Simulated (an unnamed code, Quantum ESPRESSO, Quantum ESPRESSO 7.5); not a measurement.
## Y2CO2 MXene, 1 layer: biaxial strain by an ASE script

Aim: band edges, gap and stiffness of Y2CO2 MXene, 1 layer under biaxial strain.

Calculated with Quantum ESPRESSO 7.5; plane-wave DFT, PBE, GBRV ultrasoft pseudopotentials (geometry by the unnamed code with PAW datasets; geometry under PBE).

### Step 1. Set-up

The cell holds 5 atoms: 2 O, 2 Y and 1 C. Its edges and angles: a = 3.478 Å, b = 3.478 Å, c = 20.263 Å, α = 90.0°, β = 90.0°, γ = 120.0°. It derives from Y2CO2. Vacuum lies along c.

### Step 2. Geometry from the unnamed code

The geometry comes first, from a plane-wave PAW code, so that the later runs on this slab share one structure.

input.yaml

```yaml
crystal:
  lattice:
    - [3.47776, 0.0, 0.0]
    - [-1.73888, 3.0118285083, 0.0]
    - [0.0, 0.0, 20.2626329535]
  atoms:
    - { symbol: O, position: [0.3333333333, 0.6666666667, 0.370139459] }
    - { symbol: "Y", position: [0.6666666667, 0.3333333333, 0.4322777329] }
    - { symbol: C, position: [0.0, 0.0, 0.5] }
    - { symbol: "Y", position: [0.3333333333, 0.6666666667, 0.5677222671] }
    - { symbol: O, position: [0.6666666667, 0.3333333333, 0.629860541] }
kpoints:
  mp_grid: { grid: [12, 12, 1] }
hamiltonian:
  xc: pbe
scf:
  occupations: { method: fermi_dirac, width: 0.05 }
  convergence: { dr2_threshold: 1.0e-08 }
efield:
  axis: 3
  dipole_correction: true
  ramp_position: 0.97
  ramp_width: 0.04
relax:
  f_tol: 0.01
  cell: { fix: [c, alpha, beta] }
output:
  write_potential: true
  write_density: true
  volumetric_format: npy
```

Started as:

```
$ dft run input.yaml --threads 2 --pin off --max-ram 4096MiB --backend cpu --events-out ev --progress --plain --runs-dir out
```

Numbers of over 12 decimals in the logs are rounded to 6 here.

The program printed:

```text
Warning: relax.cell: scf.convergence.dr2_threshold = 1e-8 eV is looser than the 5e-10 eV advised for a relaxation that steers and ends on the stress (1e-10 eV for each atom of the cell: 5). What an SCF threshold leaves in a stress goes as its square root, and in the free energy as the threshold itself, and one threshold admits the most on a small cell: [figures from the program's tests cut] Set scf.convergence.dr2_threshold to 5e-10 eV or tighter. The threshold is an SCF's pass mark: one that does not reach it within its budget of iterations ends unconverged, or closes short of it on a stop that the run arms, and scf.convergence.dr2_threshold's page says what that costs each kind of run
Engine: dft, aarch64-unknown-linux-gnu
Pseudopotentials: kind: paw
Pseudopotential: O, paw, valence charge 6, recommended cutoff 420 eV (normal), O.paw
Pseudopotential: Y, paw, valence charge 11, recommended cutoff 420 eV (normal), Y.paw
Pseudopotential: C, paw, valence charge 4, recommended cutoff 420 eV (normal), C.paw
Functional definition: PBE
  parameter kappa = 0.804
  parameter beta = 0.066725
  exchange = pbe_x(kappa = kappa, mu = beta*pi^2/3)
  correlation = pbe_c(beta = beta)
Crystal: 5 atoms, lattice volume = 212.239 Å³
Basis set: ecut = 420 eV, 4105 PW (Γ), exchange–correlation on 48×48×288 points (8 copies of the dense FFT grid, shifted against one another)
Bands: 24, of which v1, the nominal top of the filled ones, is band 19 counted from 1 (18 counted from 0)
Symmetry: 6 space group operations
k-points: 19 of 144 (time reversal used)
Non-local potential: O, projectors of the file, l = 0: 2, l = 1: 2, l = 2: 1
Non-local potential: Y, projectors of the file, l = 0: 3, l = 1: 2, l = 2: 2, l = 3: 1
Non-local potential: C, projectors of the file, l = 0: 2, l = 1: 2, l = 2: 1
PAW form: soft (Blöchl's): semilocal exchange-correlation on the pseudo side does not see the compensation charge
PAW one-centre angular grid: O, 110 points (default); XC on 64 Gauss nodes
PAW one-centre angular grid: Y, 590 points (default); XC on 64 Gauss nodes
PAW one-centre angular grid: C, 110 points (default); XC on 64 Gauss nodes
Initial density: superposition of atomic densities (neutral atoms: chi_scale 0, normalization atom), corrected by the library's trained network
Initial wavefunctions: pseudopotential atomic-orbital guess
Functional: x = pbe(κ = 0.804, μ = 0.219515), c = pbe(β = 0.066725)
SCF iter   1: F=—  HF=-9084.355468 eV  |F-HF|=—  |Δ(HF+E_count)|=         —  Δρ=3.56e-3  dr2=7.44e-2  ethr=1.77e-3  p=0.000 e·Å  D=1.75e-4 V/Å  ΔV_dip=-0.00 eV  dr2_dipole=1.27e-6  V_vac-E_F(+/−)=8.49/8.50 eV  ⟨swp⟩=7.7  Hψ=2505  notcnv=0
efield: sawtooth ramp at fractional position 0.9700 (set: `efield.ramp_position`, or a place that a band, a saddle search or an elastic batch's reference lends), width 0.0400; the density the first Hamiltonian is built on has a dipole p = 0.000 e·Å; the dipole correction subtracts the counter field D = 1.75e-4 V/Å, which shifts the + side's vacuum level by -0.00 eV against the − side's; the planar-averaged density in the ramp window peaks in size at 2.4e-5 e/Å³
preconditioner: auto → LDOS  [metal: Δε(μ)=0.040 eV  Ē_g=14.239 eV  σ=0.050 eV  W_gap=0.19  n_scr=12 (ndim 8)  ℏωp=14.9 eV  f_vac=0.618  D(μ)=6.93/eV (n_scr^D=68)  β→1.0]
SCF iter   2: F=—  HF=-9084.353534 eV  |F-HF|=—  |Δ(HF+E_count)|=   1.93e-3  Δρ=1.82e-3  dr2=2.42e-2  ethr=1.96e-4  p=-0.000 e·Å  D=-7.16e-6 V/Å  ΔV_dip=0.00 eV  dr2_dipole=1.29e-9  V_vac-E_F(+/−)=8.23/8.23 eV  ⟨swp⟩=2.1  Hψ=652  notcnv=0
SCF iter   3: F=—  HF=-9084.352459 eV  |F-HF|=—  |Δ(HF+E_count)|=   1.07e-3  Δρ=1.24e-3  dr2=5.51e-3  ethr=6.38e-5  p=0.000 e·Å  D=1.21e-5 V/Å  ΔV_dip=-0.00 eV  dr2_dipole=7.95e-8  V_vac-E_F(+/−)=8.20/8.20 eV  ⟨swp⟩=1.8  Hψ=685  notcnv=0
SCF iter   4: F=—  HF=-9084.351825 eV  |F-HF|=—  |Δ(HF+E_count)|=   6.34e-4  Δρ=4.55e-4  dr2=1.25e-3  ethr=1.45e-5  p=-0.000 e·Å  D=-5.01e-6 V/Å  ΔV_dip=0.00 eV  dr2_dipole=1.85e-8  V_vac-E_F(+/−)=8.18/8.18 eV  ⟨swp⟩=2.8  Hψ=798  notcnv=0
SCF iter   5: F=—  HF=-9084.351728 eV  |F-HF|=—  |Δ(HF+E_count)|=   9.64e-5  Δρ=2.05e-4  dr2=1.12e-4  ethr=3.28e-6  p=0.000 e·Å  D=4.83e-7 V/Å  ΔV_dip=-0.00 eV  dr2_dipole=7.14e-9  V_vac-E_F(+/−)=8.18/8.18 eV  ⟨swp⟩=1.1  Hψ=472  notcnv=0
SCF iter   6: F=—  HF=-9084.351748 eV  |F-HF|=—  |Δ(HF+E_count)|=   1.95e-5  Δρ=8.66e-5  dr2=2.15e-5  ethr=2.95e-7  p=0.000 e·Å  D=2.67e-6 V/Å  ΔV_dip=-0.00 eV  dr2_dipole=1.80e-13  V_vac-E_F(+/−)=8.18/8.18 eV  ⟨swp⟩=2.0  Hψ=639  notcnv=0
SCF iter   7: F=—  HF=-9084.351792 eV  |F-HF|=—  |Δ(HF+E_count)|=   4.37e-5  Δρ=2.27e-5  dr2=8.19e-7  ethr=5.66e-8  p=0.000 e·Å  D=1.83e-6 V/Å  ΔV_dip=-0.00 eV  dr2_dipole=3.72e-10  V_vac-E_F(+/−)=8.18/8.18 eV  ⟨swp⟩=2.0  Hψ=629  notcnv=0
SCF iter   8: F=—  HF=-9084.351870 eV  |F-HF|=—  |Δ(HF+E_count)|=   7.87e-5  Δρ=3.69e-6  dr2=1.76e-8  ethr=2.15e-9  p=0.000 e·Å  D=8.74e-7 V/Å  ΔV_dip=-0.00 eV  dr2_dipole=3.46e-11  V_vac-E_F(+/−)=8.18/8.18 eV  ⟨swp⟩=2.1  Hψ=795  notcnv=0
SCF iter   9: F=-9084.351870 eV  HF=-9084.351870 eV  |F-HF|=1.27e-9  |Δ(HF+E_count)|=   1.34e-7  Δρ=6.78e-7  dr2=1.08e-9  ethr=2.63e-11  p=0.000 e·Å  D=7.93e-7 V/Å  ΔV_dip=-0.00 eV  dr2_dipole=5.49e-12  V_vac-E_F(+/−)=8.18/8.18 eV  ⟨swp⟩=9.9  Hψ=3360  notcnv=0
SCF 1 converged in 9 iterations: F = -9084.351870 eV  dr2 = 1.08e-9
  greatest PAW one-centre occupation: 0.993 electrons in one spin orbital (limit 2), on the Y atom at site 1 (counted from 0), in its partial waves of l = 0
relax step   1: F+E_penalty+E_count = -9084.35187033 eV  Δ(F+E_penalty+E_count) = +0.000e0 eV  max|allowed force component| = 5.275e0 eV/Å  Δτ_max = 0.0000 Å  P = +0.900 GPa  Ω = 212.239 Å³  fix = [c, alpha, beta]  reactions: c -0.646 GPa  (9 SCF iters, accepted)
Crystal: 5 atoms, lattice volume = 214.412 Å³
Basis set: ecut = 420 eV, 4177 PW (Γ), exchange–correlation on 48×48×288 points (8 copies of the dense FFT grid, shifted against one another)
Initial density: handed on by an earlier stage of this run
Initial wavefunctions: those handed on with the density
SCF iter   1: F=—  HF=-9086.929275 eV  |F-HF|=—  |Δ(HF+E_count)|=         —  Δρ=3.49e-2  dr2=4.33e0  ethr=3.10e-3  p=0.000 e·Å  D=1.76e-6 V/Å  ΔV_dip=-0.00 eV  dr2_dipole=5.49e-10  V_vac-E_F(+/−)=7.50/7.50 eV  ⟨swp⟩=11.5  Hψ=2643  notcnv=0
[...]
relax step   5: F+E_penalty+E_count = -9086.75140466 eV  Δ(F+E_penalty+E_count) = -1.929e-2 eV  max|allowed force component| = 4.965e-2 eV/Å  Δτ_max = 0.0817 Å  P = +0.073 GPa  Ω = 217.642 Å³  energy of the carried Pulay correction = -4.420e-3 eV  fix = [c, alpha, beta]  reactions: c -0.006 GPa  (10 SCF iters, accepted)
[...]
relax step   6: F+E_penalty+E_count = -9086.75145678 eV  Δ(F+E_penalty+E_count) = -5.212e-5 eV  max|allowed force component| = 6.606e-3 eV/Å  Δτ_max = 0.0039 Å  P = -0.008 GPa  Ω = 218.149 Å³  energy of the carried Pulay correction = -4.830e-3 eV  fix = [c, alpha, beta]  reactions: c -0.028 GPa  (8 SCF iters, accepted)
[...]
relax step   7: F+E_penalty+E_count = -9086.75705044 eV  Δ(F+E_penalty+E_count) = -5.594e-3 eV  max|allowed force component| = 6.300e-3 eV/Å  Δτ_max = 0.0000 Å  P = +0.036 GPa  Ω = 218.149 Å³  fix = [c, alpha, beta]  reactions: c +0.003 GPa  stress off target by 5.30e-2 GPa on what of the cell is left free  SCF on the basis re-selected at this cell (its energy is not comparable with the rows above)  (6 SCF iters)
[...]
relax step   8: F+E_penalty+E_count = -9086.75691654 eV  Δ(F+E_penalty+E_count) = +1.339e-4 eV  max|allowed force component| = 1.716e-4 eV/Å  Δτ_max = 0.0014 Å  P = +0.001 GPa  Ω = 218.370 Å³  energy of the carried Pulay correction = -1.767e-4 eV  fix = [c, alpha, beta]  reactions: c -0.000 GPa  (7 SCF iters, accepted)
iter 1 solved again at ethr=1.79e-7 eV; its pass at ethr=3.10e-3 eV (dr2=6.79e-5 eV) is discarded
SCF iter   1: F=—  HF=-9086.757066 eV  |F-HF|=—  |Δ(HF+E_count)|=         —  Δρ=4.57e-6  dr2=1.02e-8  ethr=1.79e-7  p=0.000 e·Å  D=1.57e-6 V/Å  ΔV_dip=-0.00 eV  dr2_dipole=1.21e-13  V_vac-E_F(+/−)=5.69/5.69 eV  ⟨swp⟩=4.0  Hψ=3599  notcnv=0
efield: sawtooth ramp at fractional position 0.9700 (set: `efield.ramp_position`, or a place that a band, a saddle search or an elastic batch's reference lends), width 0.0400; the density the first Hamiltonian is built on has a dipole p = 0.000 e·Å; the dipole correction subtracts the counter field D = 1.57e-6 V/Å, which shifts the + side's vacuum level by -0.00 eV against the − side's; the planar-averaged density in the ramp window peaks in size at 2.6e-6 e/Å³
eigensolver tolerance schedule: the retry pair's looser diagonalisation over-reported the residual by 6638.97 of it (diagonalisation noise at 0.62 of the residual, at the tolerance the schedule requests for it); recorded, not acted on — ethr = c·dr2/N_el stays at c = 1.0e-1
preconditioner: auto → LDOS  [metal: Δε(μ)=0.016 eV  Ē_g=14.730 eV  σ=0.050 eV  W_gap=0.08  n_scr=12 (ndim 8)  ℏωp=14.7 eV  f_vac=0.610  D(μ)=4.47/eV (n_scr^D=12)  β→1.0]
SCF iter   2: F=—  HF=-9086.757124 eV  |F-HF|=—  |Δ(HF+E_count)|=   5.83e-5  Δρ=1.49e-6  dr2=4.94e-9  ethr=2.63e-11  p=0.000 e·Å  D=1.65e-6 V/Å  ΔV_dip=-0.00 eV  dr2_dipole=1.15e-13  V_vac-E_F(+/−)=5.69/5.69 eV  ⟨swp⟩=10.8  Hψ=4090  notcnv=0
SCF iter   3: F=-9086.757124 eV  HF=-9086.757124 eV  |F-HF|=1.66e-9  |Δ(HF+E_count)|=   5.25e-9  Δρ=4.24e-7  dr2=7.04e-10  ethr=1.30e-11  p=0.000 e·Å  D=1.60e-6 V/Å  ΔV_dip=-0.00 eV  dr2_dipole=8.20e-14  V_vac-E_F(+/−)=5.69/5.69 eV  ⟨swp⟩=5.9  Hψ=2847  notcnv=0
SCF 9 converged in 3 iterations: F = -9086.757124 eV  dr2 = 7.04e-10
relax step   9: F+E_penalty+E_count = -9086.75712394 eV  Δ(F+E_penalty+E_count) = -2.074e-4 eV  max|allowed force component| = 1.645e-4 eV/Å  Δτ_max = 0.0000 Å  P = +0.002 GPa  Ω = 218.370 Å³  fix = [c, alpha, beta]  reactions: c -0.000 GPa  stress off target by 2.90e-3 GPa on what of the cell is left free  SCF on the basis re-selected at this cell (its energy is not comparable with the rows above)  (3 SCF iters)
basis re-selected at this cell: Δ(F+E_penalty+E_count) = -2.074e-4 eV, ΔP = +0.001 GPa vs the last step (what re-selecting the basis moved, of the pressure what is left beyond the Pulay correction that the steps carried, after the strain that the cell walked since its last selection, with what the two solves' SCF thresholds leave and, on support functions, any second-order correction that the steps lacked; it is no m [...]
WARN: The output density's exchange-correlation potential varies sharply where the density is thin. Do not read a vacuum level from v_tot or v_xc, or from such a field of the output density. On a cell that repeats whose density bears no net charge and no dipole along the vacuum's axis use v_es (v_loc + v_h of the components); under efield.dipole_correction with no amplitude use v_es + v_field, which holds any externa [...]
SCF converged after 3 iterations
Free energy (F): -9086.757124 eV
Harris-Foulkes:  -9086.757124 eV  (|F-HF|=1.66e-9)
Internal energy: -9086.722100 eV  (E = F + TS)
E sigma→0 (E₀):  -9086.739612 eV
Entropy (-TS):   -0.035024 eV (-7.005 meV/atom)
Fermi energy:    -0.555123 eV
Dipole field:    D = 0.000002 V/Å  (p = 0.000002 e·Å, saw-weighted, corrected)
Work function:   Φ+ = 5.6918 eV   Φ− = 5.6918 eV
Levels:          The Fermi level and band energies are counted from a zero that moves with the ramp; work functions are not
--- Per-component energies (eV) ---
  E_band       = -547.147739
  E_kinetic    = 1044.912785
  E_local      = -19619.233057  (includes V_loc(G=0)·N_el)
  E_nonlocal   = 222.656392
  E_hartree    = 9316.972700
  E_xc         = -542.965622
  E_vxc        = -646.658665  (∫ρ·V_xc dr)
  E_paw        = -6064.682246  (= ΣΔE_a)
  E_vpaw       = -182.774349  (= ΣTr[D̂ρ^β])
  E_aug_tail   = 0.004882  (compensation charges beyond the density's cutoff)
  E_efield     = 0.000000  (sawtooth field / dipole correction)
  E_vefield    = -0.000015  (∫n·V_field dr)
  E_ewald      = 6555.612065
  E_smearing   = -0.035024  (= −TS)
  E_closure    = -0.000000  (closes the sum)
  Σ components = -9086.757124   (vs F -9086.757124, Δ=0.00e0)
--- Forces (eV/Å), atoms counted from 1 ---
  atom   1  O     -0.00000000    -0.00000000    -0.00016150
  atom   2  Y      0.00000000     0.00000000     0.00007844
  atom   3  C      0.00000000    -0.00000000     0.00000079
  atom   4  Y     -0.00000000    -0.00000000    -0.00008231
  atom   5  O      0.00000000     0.00000000     0.00016451
  max |Σ_I F_I| component: 7.60e-8 eV/Å
--- Stress (GPa, compression-positive) ---
        0.002899       0.000000       0.000000
        0.000000       0.002899       0.000000
       -0.000000       0.000000      -0.000386
  P = ⅓ Tr σ = 0.0018 GPa (0.018 kbar)
--- Band table (eV; the first three rows and the last of 19) ---
  k-point 0: bands = [... 15 lower, -3.4894, -3.0193, -0.8684, 0.6288, 0.6288, 3.7398, 3.9901, 4.2462, ... 1 higher]
  k-point 1: bands = [... 15 lower, -3.3173, -2.9841, -0.7593, 0.2884, 0.5269, 3.7963, 4.0523, 4.2772, ... 1 higher]
  k-point 2: bands = [... 15 lower, -3.1364, -2.8817, -0.5689, -0.4463, 0.2908, 3.6890, 4.2859, 4.4248, ... 1 higher]
  k-point 18: bands = [... 15 lower, -2.7140, -2.7140, -1.2946, -1.2940, -1.2940, 3.4476, 4.2980, 4.8232, ... 1 higher]
--- Relaxed structure (7 steps of the walk, 7 accepted, 2 SCFs on fresh bases) ---
  F+E_penalty+E_count = -9086.75712394 eV   max|allowed force component| = 1.645e-4 eV/Å   (the final SCF, on the basis selected at the relaxed cell)
  cell:  # Å, volume = 218.3696 Å³
    - [3.527628, 0, 0]
    - [-1.763814, 3.055016, 0]
    - [0, 0, 20.2626329535]
  atoms:
    - { symbol: O, position: [0.333333, 0.666667, 0.375232] }
    - { symbol: Y, position: [0.666667, 0.333333, 0.411997] }
    - { symbol: C, position: [0, 0, 0.500000] }
    - { symbol: Y, position: [0.333333, 0.666667, 0.588003] }
    - { symbol: O, position: [0.666667, 0.333333, 0.624768] }
```

Wall time 33 s (2 threads of Arm Neoverse V2, shared host); peak memory 0.46 GiB; 65 s of CPU time.

The steps of the relaxation:

```csv
step,energy less that of the first step (eV),largest force component (eV/Å),pressure (GPa),volume (Å³)
1,0.0000,5.2747,0.90,212.24
2,-1.9008,2.3346,0.32,214.41
3,-2.3074,0.6467,2.04,216.46
4,-2.3802,0.1528,0.46,219.25
5,-2.3995,0.0497,0.07,217.64
6,-2.3996,0.0066,-0.01,218.15
7*,-2.4052,0.0063,0.04,218.15
8,-2.4050,0.0002,0.00,218.37
9*,-2.4053,0.0002,0.00,218.37
```

Relaxation steps marked * repeat the geometry before them on a plane-wave basis chosen anew for their cell, so energy and pressure can jump there.

```csv
cell as run,before,after,change
a (Å),3.478,3.528,+1.4 %
b (Å),3.478,3.528,+1.4 %
```

The atoms that moved most (Å, along periodic axes as changes of fractional coordinates times the final cell, across vacuum about the mean position):

```csv
atom,dx,dy,dz,length
Y4,0.000,0.000,0.411,0.411
Y2,0.000,0.000,-0.411,0.411
O5,0.000,0.000,-0.103,0.103
O1,0.000,0.000,0.103,0.103
```

The relaxed structure:

```xyz
5
Lattice="3.5276 0.0000 0.0000 -1.7638 3.0550 0.0000 0.0000 0.0000 20.2626" Properties=species:S:1:pos:R:3
O     0.0000    2.0367    7.6032
Y     1.7638    1.0183    8.3481
C     0.0000    0.0000   10.1313
Y     0.0000    2.0367   11.9145
O     1.7638    1.0183   12.6594
```

Numbers from this step:

```
free energy                     : -9086.7571 eV
energy at zero smearing         : -9086.7396 eV
smearing term TS                : 0.03502 eV
Fermi energy                    : -0.5551 eV
symmetry operations             : 6
work function of the upper face : 5.692 eV
work function of the lower face : 5.692 eV
dipole along the normal         : 2.38e-6 e·Å
```

[end of part 1 of 2]

[Logs are printed without paths, hosts, clocks, repeated set-up lines and the standing remarks that a program may print on its own settings, such as how far it seeks lower states.]

[Hosts, paths, dates, database ids (printed as entryN), source tags and the programs' standing remarks are cut or masked in the printed files.]

[Maps of the electrostatic potential energy from the unnamed code leave out the sawtooth potential of an applied field or a dipole correction, so their vacuum need not be flat; planar profiles and work functions include it.]
